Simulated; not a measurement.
## Surface bands of Ge(111)-(1x1)-In, H3 site, H below

Aim: the slab bands of Ge(111)-(1x1)-In, H3 site, H below, with their weight on the outer layers.

Method: plane-wave DFT, PBEsol, built-in PAW, in the first sound run; inputs show where later runs differ.

## (1) The structure

The cell holds 12 atoms: 1 H, 10 Ge and 1 In. Its edges and angles: a = 4.002 Å, b = 4.002 Å, c = 34.888 Å, α = 90.0°, β = 90.0°, γ = 120.0°. Vacuum lies along c.

## (2) Relaxation

The structure is relaxed first, because levels and dipoles at a surface follow the positions of the outer atoms.

input.yaml reads:

```yaml
crystal:
  lattice:
    - [4.00222438, 0.0, 0.0]
    - [-2.00111219, 3.46602799, 0.0]
    - [0.0, 0.0, 34.8881607254]
  atoms:
    - { symbol: H, position: [0.0, 0.0, 0.2579671675] }
    - { symbol: Ge, position: [0.0, 0.0, 0.3009616954] }
    - { symbol: Ge, position: [0.66666667, 0.33333333, 0.3243779665] }
    - { symbol: Ge, position: [0.66666667, 0.33333333, 0.3946267799] }
    - { symbol: Ge, position: [0.33333333, 0.66666667, 0.418043051] }
    - { symbol: Ge, position: [0.33333333, 0.66666667, 0.4882918644] }
    - { symbol: Ge, position: [0.0, 0.0, 0.5117081356] }
    - { symbol: Ge, position: [0.0, 0.0, 0.581956949] }
    - { symbol: Ge, position: [0.66666667, 0.33333333, 0.6053732201] }
    - { symbol: Ge, position: [0.66666667, 0.33333333, 0.6756220335] }
    - { symbol: Ge, position: [0.33333333, 0.66666667, 0.6990383046] }
    - { symbol: In, position: [0.0, 0.0, 0.7420328325] }
kpoints:
  mp_grid: { grid: [12, 12, 1] }
hamiltonian:
  xc: pbesol
scf:
  occupations: { method: fermi_dirac, width: 0.1 }
  convergence: { dr2_threshold: 1.0e-08 }
efield:
  axis: 3
  dipole_correction: true
  ramp_position: 0.97
  ramp_width: 0.06
relax:
  f_tol: 0.01
  max_steps: 60
  constraints: [{ sites: [1, 2, 3, 4] }]
output:
  write_potential: true
  write_density: true
  volumetric_format: npy
```

Run with:

```
dft run input.yaml --threads 4 --pin off --max-ram 12288MiB --backend cpu --events-out ev --progress --plain --runs-dir out
```

Numbers of over 12 decimals in the logs are rounded to 6 here.

What it wrote:

```text
Engine: dft, x86_64-unknown-linux-gnu
Pseudopotentials: kind: paw
Pseudopotential: H, paw, valence charge 1, recommended cutoff 420 eV (normal), H.paw
Pseudopotential: Ge, paw, valence charge 14, recommended cutoff 420 eV (normal), Ge.paw
Pseudopotential: In, paw, valence charge 13, recommended cutoff 420 eV (normal), In.paw
Functional definition: PBEsol
  exchange = pbesol_x
  correlation = pbesol_c
Crystal: 12 atoms, lattice volume = 483.962 Å³
Basis set: ecut = 420 eV, 9513 PW (Γ), exchange–correlation on 54×54×480 points (8 copies of the dense FFT grid, shifted against one another)
Bands: 93, of which v1, the nominal top of the filled ones, is band 77 counted from 1 (76 counted from 0)
Symmetry: 6 space group operations
Space group: P3m1 (ITA 156), of the structure as read, at distance tolerance 7.9e-5 Å
k-points: 19 of 144 (time reversal used)
Non-local potential: H, projectors of the file, l = 0: 2, l = 1: 1
Non-local potential: Ge, projectors of the file, l = 0: 2, l = 1: 2, l = 2: 3, l = 3: 1
Non-local potential: In, projectors of the file, l = 0: 2, l = 1: 2, l = 2: 2, l = 3: 2
PAW form: soft (Blöchl's): semilocal exchange-correlation on the pseudo side does not see the compensation charge
PAW frozen core: Ge, regenerated for the run's functional, and the local potential with it (the file was generated under x = pbe(κ = 0.804, μ = 0.219515), c = pbe(β = 0.066725))
PAW frozen core: In, regenerated for the run's functional, and the local potential with it (the file was generated under x = pbe(κ = 0.804, μ = 0.219515), c = pbe(β = 0.066725))
PAW one-centre angular grid: H, 110 points (default); XC on 64 Gauss nodes
PAW one-centre angular grid: Ge, 590 points (default); XC on 64 Gauss nodes
PAW one-centre angular grid: In, 590 points (default); XC on 64 Gauss nodes
Initial density: superposition of atomic densities (neutral atoms: chi_scale 0, normalization atom), corrected by the library's trained network
Initial wavefunctions: pseudopotential atomic-orbital guess
Functional: x = pbesol(κ = 0.804, μ = 0.123457), c = pbesol(β = 0.046)
SCF iter   1: F=—  HF=-48074.488736 eV  |F-HF|=—  |Δ(HF+E_count)|=         —  Δρ=2.53e-3  dr2=2.42e-1  ethr=1.77e-3  p=0.049 e·Å  D=1.85e-2 V/Å  ΔV_dip=-0.65 eV  dr2_dipole=2.76e-2  V_vac-E_F(+/−)=3.51/4.15 eV  ⟨swp⟩=6.9  Hψ=6574  notcnv=0  defer=27
efield: sawtooth ramp at fractional position 0.9700 (set: `efield.ramp_position`, or a place that a band, a saddle search or an elastic batch's reference lends), width 0.0600; the density the first Hamiltonian is built on has a dipole p = 0.049 e·Å; the dipole correction subtracts the counter field D = 1.85e-2 V/Å, which shifts the + side's vacuum level by -0.65 eV against the − side's; the planar-averaged density in the ramp window peaks in size at 2.4e-5 e/Å³
preconditioner: auto → LDOS  [metal: Δε(μ)=0.025 eV  Ē_g=21.573 eV  σ=0.100 eV  W_gap=0.06  n_scr=114 (ndim 8)  ℏωp=20.9 eV  f_vac=0.466  D(μ)=1.87/eV (n_scr^D=8)  β→1.0]
SCF iter   2: F=—  HF=-48074.472603 eV  |F-HF|=—  |Δ(HF+E_count)|=   1.61e-2  Δρ=1.31e-3  dr2=1.05e-1  ethr=1.57e-4  p=0.042 e·Å  D=1.57e-2 V/Å  ΔV_dip=-0.55 eV  dr2_dipole=2.24e-2  V_vac-E_F(+/−)=3.58/4.13 eV  ⟨swp⟩=2.2  Hψ=2523  notcnv=0  defer=58
SCF iter   3: F=—  HF=-48074.465517 eV  |F-HF|=—  |Δ(HF+E_count)|=   7.09e-3  Δρ=7.86e-4  dr2=4.86e-2  ethr=6.82e-5  p=0.016 e·Å  D=6.10e-3 V/Å  ΔV_dip=-0.21 eV  dr2_dipole=2.16e-3  V_vac-E_F(+/−)=3.57/3.78 eV  ⟨swp⟩=2.5  Hψ=2561  notcnv=0  defer=59
SCF iter   4: F=—  HF=-48074.460238 eV  |F-HF|=—  |Δ(HF+E_count)|=   5.28e-3  Δρ=2.81e-4  dr2=2.65e-3  ethr=3.16e-5  p=0.030 e·Å  D=1.13e-2 V/Å  ΔV_dip=-0.39 eV  dr2_dipole=2.39e-6  V_vac-E_F(+/−)=3.57/3.97 eV  ⟨swp⟩=1.4  Hψ=2043  notcnv=0  defer=49
SCF iter   5: F=—  HF=-48074.459925 eV  |F-HF|=—  |Δ(HF+E_count)|=   3.13e-4  Δρ=1.06e-4  dr2=3.71e-4  ethr=1.72e-6  p=0.027 e·Å  D=1.01e-2 V/Å  ΔV_dip=-0.35 eV  dr2_dipole=1.94e-6  V_vac-E_F(+/−)=3.57/3.92 eV  ⟨swp⟩=2.0  Hψ=2013  notcnv=0  defer=49
SCF iter   6: F=—  HF=-48074.459874 eV  |F-HF|=—  |Δ(HF+E_count)|=   5.11e-5  Δρ=4.30e-5  dr2=1.77e-5  ethr=2.41e-7  p=0.028 e·Å  D=1.05e-2 V/Å  ΔV_dip=-0.37 eV  dr2_dipole=1.71e-6  V_vac-E_F(+/−)=3.57/3.94 eV  ⟨swp⟩=2.0  Hψ=1990  notcnv=0  defer=49
SCF iter   7: F=—  HF=-48074.459709 eV  |F-HF|=—  |Δ(HF+E_count)|=   1.65e-4  Δρ=1.81e-5  dr2=2.72e-6  ethr=1.15e-8  p=0.028 e·Å  D=1.05e-2 V/Å  ΔV_dip=-0.36 eV  dr2_dipole=1.86e-9  V_vac-E_F(+/−)=3.57/3.94 eV  ⟨swp⟩=2.1  Hψ=2136  notcnv=0  defer=49
SCF iter   8: F=—  HF=-48074.459769 eV  |F-HF|=—  |Δ(HF+E_count)|=   6.00e-5  Δρ=6.93e-6  dr2=3.19e-7  ethr=1.76e-9  p=0.028 e·Å  D=1.05e-2 V/Å  ΔV_dip=-0.37 eV  dr2_dipole=6.47e-9  V_vac-E_F(+/−)=3.57/3.94 eV  ⟨swp⟩=2.0  Hψ=2021  notcnv=0  defer=51
SCF iter   9: F=—  HF=-48074.459769 eV  |F-HF|=—  |Δ(HF+E_count)|=   3.66e-7  Δρ=2.26e-6  dr2=4.21e-8  ethr=2.07e-10  p=0.028 e·Å  D=1.05e-2 V/Å  ΔV_dip=-0.37 eV  dr2_dipole=1.75e-9  V_vac-E_F(+/−)=3.57/3.94 eV  ⟨swp⟩=2.0  Hψ=2246  notcnv=0  defer=51
SCF iter  10: F=-48074.459770 eV  HF=-48074.459770 eV  |F-HF|=7.80e-9  |Δ(HF+E_count)|=   1.90e-8  Δρ=6.58e-7  dr2=3.58e-9  ethr=6.49e-12  p=0.028 e·Å  D=1.05e-2 V/Å  ΔV_dip=-0.37 eV  dr2_dipole=3.00e-10  V_vac-E_F(+/−)=3.57/3.94 eV  ⟨swp⟩=8.8  Hψ=11426  notcnv=0
SCF 1 converged in 10 iterations: F = -48074.459770 eV  dr2 = 3.58e-9
  greatest PAW one-centre occupation: 0.998 electrons in one spin orbital (limit 2), on the Ge atom at site 9 (counted from 0), in its partial waves of l = 2
relax step   1: F+E_penalty+E_count = -48074.45976951 eV  Δ(F+E_penalty+E_count) = +0.000e0 eV  max|allowed force component| = 1.277e0 eV/Å  Δτ_max = 0.0000 Å  (10 SCF iters, accepted)
Initial density: handed on by an earlier stage of this run
Initial wavefunctions: those handed on with the density
iter 1 solved again at ethr=2.92e-5 eV; its pass at ethr=3.10e-3 eV (dr2=4.49e-2 eV) is discarded
SCF iter   1: F=—  HF=-48074.750425 eV  |F-HF|=—  |Δ(HF+E_count)|=         —  Δρ=2.48e-3  dr2=3.89e-2  ethr=2.92e-5  p=0.028 e·Å  D=1.05e-2 V/Å  ΔV_dip=-0.37 eV  dr2_dipole=6.24e-3  V_vac-E_F(+/−)=3.60/3.97 eV  ⟨swp⟩=1.9  Hψ=6167  notcnv=0  defer=41
[...]
SCF 3 converged in 9 iterations: F = -48074.849371 eV  dr2 = 2.94e-9
relax step   3: F+E_penalty+E_count = -48074.84937092 eV  Δ(F+E_penalty+E_count) = -1.048e-1 eV  max|allowed force component| = 2.791e-1 eV/Å  Δτ_max = 0.1946 Å  (9 SCF iters, accepted)
[...]
relax step   4: F+E_penalty+E_count = -48074.88063522 eV  Δ(F+E_penalty+E_count) = -3.126e-2 eV  max|allowed force component| = 1.002e-1 eV/Å  Δτ_max = 0.1910 Å  (9 SCF iters, accepted)
[...]
relax step   5: F+E_penalty+E_count = -48074.88490032 eV  Δ(F+E_penalty+E_count) = -4.265e-3 eV  max|allowed force component| = 2.540e-2 eV/Å  Δτ_max = 0.0850 Å  (8 SCF iters, accepted)
SCF iter   1: F=—  HF=-48074.885121 eV  |F-HF|=—  |Δ(HF+E_count)|=         —  Δρ=2.07e-4  dr2=1.28e-4  ethr=5.93e-7  p=0.036 e·Å  D=1.33e-2 V/Å  ΔV_dip=-0.46 eV  dr2_dipole=4.38e-6  V_vac-E_F(+/−)=3.76/4.22 eV  ⟨swp⟩=3.0  Hψ=3187  notcnv=0  defer=51
efield: sawtooth ramp at fractional position 0.9700 (set: `efield.ramp_position`, or a place that a band, a saddle search or an elastic batch's reference lends), width 0.0600; the density the first Hamiltonian is built on has a dipole p = 0.036 e·Å; the dipole correction subtracts the counter field D = 1.33e-2 V/Å, which shifts the + side's vacuum level by -0.46 eV against the − side's; the planar-averaged density in the ramp window peaks in size at 2.7e-5 e/Å³
preconditioner: auto → LDOS  [metal: Δε(μ)=0.184 eV  Ē_g=21.489 eV  σ=0.100 eV  W_gap=0.41  n_scr=114 (ndim 8)  ℏωp=20.9 eV  f_vac=0.444  D(μ)=1.41/eV (n_scr^D=8)  β→1.0]
SCF iter   2: F=—  HF=-48074.885115 eV  |F-HF|=—  |Δ(HF+E_count)|=   5.96e-6  Δρ=4.38e-5  dr2=3.60e-5  ethr=8.30e-8  p=0.036 e·Å  D=1.34e-2 V/Å  ΔV_dip=-0.47 eV  dr2_dipole=1.85e-8  V_vac-E_F(+/−)=3.75/4.22 eV  ⟨swp⟩=2.0  Hψ=2550  notcnv=0  defer=51
SCF iter   3: F=—  HF=-48074.884941 eV  |F-HF|=—  |Δ(HF+E_count)|=   1.74e-4  Δρ=2.81e-5  dr2=2.78e-5  ethr=2.34e-8  p=0.036 e·Å  D=1.33e-2 V/Å  ΔV_dip=-0.46 eV  dr2_dipole=3.89e-7  V_vac-E_F(+/−)=3.75/4.22 eV  ⟨swp⟩=2.5  Hψ=3203  notcnv=0  defer=51
SCF iter   4: F=—  HF=-48074.884931 eV  |F-HF|=—  |Δ(HF+E_count)|=   9.38e-6  Δρ=1.26e-5  dr2=2.93e-6  ethr=1.81e-8  p=0.036 e·Å  D=1.33e-2 V/Å  ΔV_dip=-0.47 eV  dr2_dipole=2.01e-8  V_vac-E_F(+/−)=3.75/4.22 eV  ⟨swp⟩=2.0  Hψ=1928  notcnv=0  defer=51
SCF iter   5: F=—  HF=-48074.884984 eV  |F-HF|=—  |Δ(HF+E_count)|=   5.26e-5  Δρ=3.17e-6  dr2=2.24e-7  ethr=1.90e-9  p=0.036 e·Å  D=1.34e-2 V/Å  ΔV_dip=-0.47 eV  dr2_dipole=2.32e-8  V_vac-E_F(+/−)=3.75/4.22 eV  ⟨swp⟩=2.0  Hψ=2229  notcnv=0  defer=51
SCF iter   6: F=—  HF=-48074.884984 eV  |F-HF|=—  |Δ(HF+E_count)|=   2.74e-8  Δρ=8.54e-7  dr2=3.10e-8  ethr=1.45e-10  p=0.036 e·Å  D=1.34e-2 V/Å  ΔV_dip=-0.47 eV  dr2_dipole=1.34e-12  V_vac-E_F(+/−)=3.75/4.22 eV  ⟨swp⟩=2.0  Hψ=2022  notcnv=0  defer=51
SCF iter   7: F=-48074.884984 eV  HF=-48074.884984 eV  |F-HF|=1.60e-9  |Δ(HF+E_count)|=   3.18e-9  Δρ=3.15e-7  dr2=1.28e-9  ethr=6.49e-12  p=0.036 e·Å  D=1.34e-2 V/Å  ΔV_dip=-0.47 eV  dr2_dipole=6.58e-10  V_vac-E_F(+/−)=3.75/4.22 eV  ⟨swp⟩=8.1  Hψ=10048  notcnv=0
SCF 6 converged in 7 iterations: F = -48074.884984 eV  dr2 = 1.28e-9
relax step   6: F+E_penalty+E_count = -48074.88498377 eV  Δ(F+E_penalty+E_count) = -8.346e-5 eV  max|allowed force component| = 2.358e-3 eV/Å  Δτ_max = 0.0080 Å  (7 SCF iters, accepted)
NSCF: frozen V_eff on 19 k-points
the band table was solved once a step of the walk had ended and its energy, with any forces and stress, was formed, with the checks that follow a solve (8212 applications of the Hamiltonian). They found nothing against the state; the energy, forces and stress were not computed again (output.eigenvalues in the input reference)
WARN: The output density's exchange-correlation potential varies sharply where the density is thin. Do not read a vacuum level from v_tot or v_xc, or from such a field of the output density. On a cell that repeats whose density bears no net charge and no dipole along the vacuum's axis use v_es (v_loc + v_h of the components); under efield.dipole_correction with no amplitude use v_es + v_field, which holds any externa [...]
SCF converged after 7 iterations
Free energy (F): -48074.884984 eV
Harris-Foulkes:  -48074.884984 eV  (|F-HF|=1.60e-9)
Internal energy: -48074.835469 eV  (E = F + TS)
E sigma→0 (E₀):  -48074.860227 eV
Entropy (-TS):   -0.049514 eV (-4.126 meV/atom)
Fermi energy:    2.626026 eV
Dipole field:    D = 0.013337 V/Å  (p = 0.035670 e·Å, saw-weighted, corrected)
Work function:   Φ+ = 3.7539 eV   Φ− = 4.2193 eV
Levels:          The Fermi level and band energies are counted from a zero that moves with the ramp; work functions are not
--- Per-component energies (eV) ---
  E_band       = -2442.584301
  E_kinetic    = 1366.729742
  E_local      = -236701.065560  (includes V_loc(G=0)·N_el)
  E_nonlocal   = 4569.436198
  E_hartree    = 116254.462011
  E_xc         = -970.874895
  E_vxc        = -756.713610  (∫ρ·V_xc dr)
  E_paw        = -23870.755480  (= ΣΔE_a)
  E_vpaw       = -3428.361581  (= ΣTr[D̂ρ^β])
  E_aug_tail   = 0.002107  (compensation charges beyond the density's cutoff)
  E_efield     = 0.000238  (sawtooth field / dipole correction)
  E_vefield    = -1.532222  (∫n·V_field dr)
  E_ewald      = 91267.814904
  E_core_change = 9.415265  (= ΣΔE_core)
  E_smearing   = -0.049514  (= −TS)
  E_closure    = 0.000000  (closes the sum)
  Σ components = -48074.884984   (vs F -48074.884984, Δ=0.00e0)
--- Forces (eV/Å), atoms counted from 1 ---
  atom   1  H      0.00000000    -0.00000000     0.00000594
  atom   2  Ge     0.00000000     0.00000000     0.20330007
  atom   3  Ge     0.00000000    -0.00000000    -0.15149923
  atom   4  Ge     0.00000000     0.00000000    -0.09566374
  atom   5  Ge     0.00000000    -0.00000000     0.04567116
  atom   6  Ge     0.00000000     0.00000000    -0.00235793
  atom   7  Ge     0.00000000    -0.00000000     0.00124802
  atom   8  Ge    -0.00000000     0.00000000    -0.00049946
  atom   9  Ge     0.00000000    -0.00000000    -0.00059658
  atom  10  Ge    -0.00000000     0.00000000     0.00076399
  atom  11  Ge    -0.00000000    -0.00000000     0.00012134
  atom  12  In     0.00000000    -0.00000000    -0.00048413
  max |Σ_I F_I| component: 9.46e-6 eV/Å
--- Band table (eV; the first three rows and the last of 19) ---
  k-point 0: bands = [... 73 lower, 2.2913, 2.3147, 2.5643, 2.5643, 2.8800, 3.0947, 3.2520, 3.4639, ... 12 higher]
  k-point 1: bands = [... 73 lower, 1.7854, 2.1394, 2.4309, 2.5113, 3.6331, 3.8091, 3.9244, 4.0613, ... 12 higher]
  k-point 2: bands = [... 73 lower, 1.4043, 1.7769, 2.0996, 2.3801, 3.4801, 4.1802, 4.2978, 4.3530, ... 12 higher]
  k-point 18: bands = [... 73 lower, 0.0372, 0.0846, 0.3757, 0.5728, 2.5777, 4.1061, 4.3332, 4.6382, ... 12 higher]
--- Relaxed structure (6 steps of the walk, 6 accepted, 0 SCFs on fresh bases) ---
  F+E_penalty+E_count = -48074.88498377 eV   max|allowed force component| = 2.358e-3 eV/Å
  atoms:
    - { symbol: H, position: [-3.0825983819538035e-17, 8.682232012152436e-18, 0.256438] }
    - { symbol: Ge, position: [-2.955454843283061e-17, 9.251858555775899e-18, 0.3009616954] }
    - { symbol: Ge, position: [0.666667, 0.333333, 0.3243779665] }
    - { symbol: Ge, position: [0.666667, 0.333333, 0.3946267799] }
    - { symbol: Ge, position: [0.333333, 0.666667, 0.418043051] }
    - { symbol: Ge, position: [0.333333, 0.666667, 0.488447] }
    - { symbol: Ge, position: [-2.921331506372553e-17, 9.40473740958512e-18, 0.512119] }
    - { symbol: Ge, position: [-2.8965938283106557e-17, 9.515566777707081e-18, 0.582665] }
    - { symbol: Ge, position: [0.666667, 0.333333, 0.606258] }
    - { symbol: Ge, position: [0.666667, 0.333333, 0.677158] }
    - { symbol: Ge, position: [0.333333, 0.666667, 0.705366] }
    - { symbol: In, position: [-1.3514198880722e-17, 1.643823150827134e-17, 0.761325] }
```

It took 6.8 min on 4 threads of AMD EPYC 7571, shared host; peak memory 1.6 GiB.

The steps of the relaxation:

| step | energy less that of the first step (eV) | largest force component (eV/Å) |
| --- | --- | --- |
| 1 | 0.0000 | 1.2767 |
| 2 | -0.2848 | 0.7057 |
| 3 | -0.3896 | 0.2791 |
| 4 | -0.4209 | 0.1002 |
| 5 | -0.4251 | 0.0254 |
| 6 | -0.4252 | 0.0024 |

The run keeps the 6 symmetry operations that it works with, so distortions that break them were not tested.

The atoms that moved most (Å):

| atom | dx | dy | dz | length |
| --- | --- | --- | --- | --- |
| In12 | 0.000 | 0.000 | 0.673 | 0.673 |
| Ge11 | 0.000 | 0.000 | 0.221 | 0.221 |
| Ge10 | 0.000 | 0.000 | 0.054 | 0.054 |
| H1 | 0.000 | 0.000 | -0.053 | 0.053 |
| Ge9 | 0.000 | 0.000 | 0.031 | 0.031 |
| Ge8 | 0.000 | 0.000 | 0.025 | 0.025 |
| Ge7 | 0.000 | 0.000 | 0.014 | 0.014 |
| Ge6 | 0.000 | 0.000 | 0.005 | 0.005 |

Final coordinates:

```cif
data_structure
_symmetry_space_group_name_H-M 'P 1'
_symmetry_Int_Tables_number 1
_cell_length_a 4.0022
_cell_length_b 4.0022
_cell_length_c 34.8882
_cell_angle_alpha 90.000
_cell_angle_beta 90.000
_cell_angle_gamma 120.000
_cell_volume 483.96
loop_
_atom_site_label
_atom_site_type_symbol
_atom_site_fract_x
_atom_site_fract_y
_atom_site_fract_z
_atom_site_occupancy
H1 H 0.00000 0.00000 0.25644 1
Ge2 Ge 0.00000 0.00000 0.30096 1
Ge3 Ge 0.66667 0.33333 0.32438 1
Ge4 Ge 0.66667 0.33333 0.39463 1
Ge5 Ge 0.33333 0.66667 0.41804 1
Ge6 Ge 0.33333 0.66667 0.48845 1
Ge7 Ge 0.00000 0.00000 0.51212 1
Ge8 Ge 0.00000 0.00000 0.58266 1
Ge9 Ge 0.66667 0.33333 0.60626 1
Ge10 Ge 0.66667 0.33333 0.67716 1
Ge11 Ge 0.33333 0.66667 0.70537 1
In12 In 0.00000 0.00000 0.76132 1
```

Numbers from this step:

| Quantity | Value |
| --- | --- |
| energy at zero smearing | -48074.8602 eV |
| work function, upper face | 3.754 eV |
| work function, lower face | 4.219 eV |
| dipole along the normal | 0.03567 e·Å |
| step between the vacuum levels | -0.4654 eV |

The relaxation took 6 steps and lowered the energy by 0.43 eV; the largest force on the free atoms ends at 0.0024 eV/Å.

The work function of the upper face is 3.75 eV.

[end of part 1 of 3]

[Logs are printed without paths, hosts, clocks, repeated set-up lines and the standing remarks that a program may print on its own settings, such as how far it seeks lower states.]

[Hosts, paths, dates, database ids (printed as entryN), source tags and the programs' standing remarks are cut or masked in the printed files.]

[Maps of the electrostatic potential energy from the program leave out the sawtooth potential of an applied field or a dipole correction, so their vacuum need not be flat; planar profiles and work functions include it.]
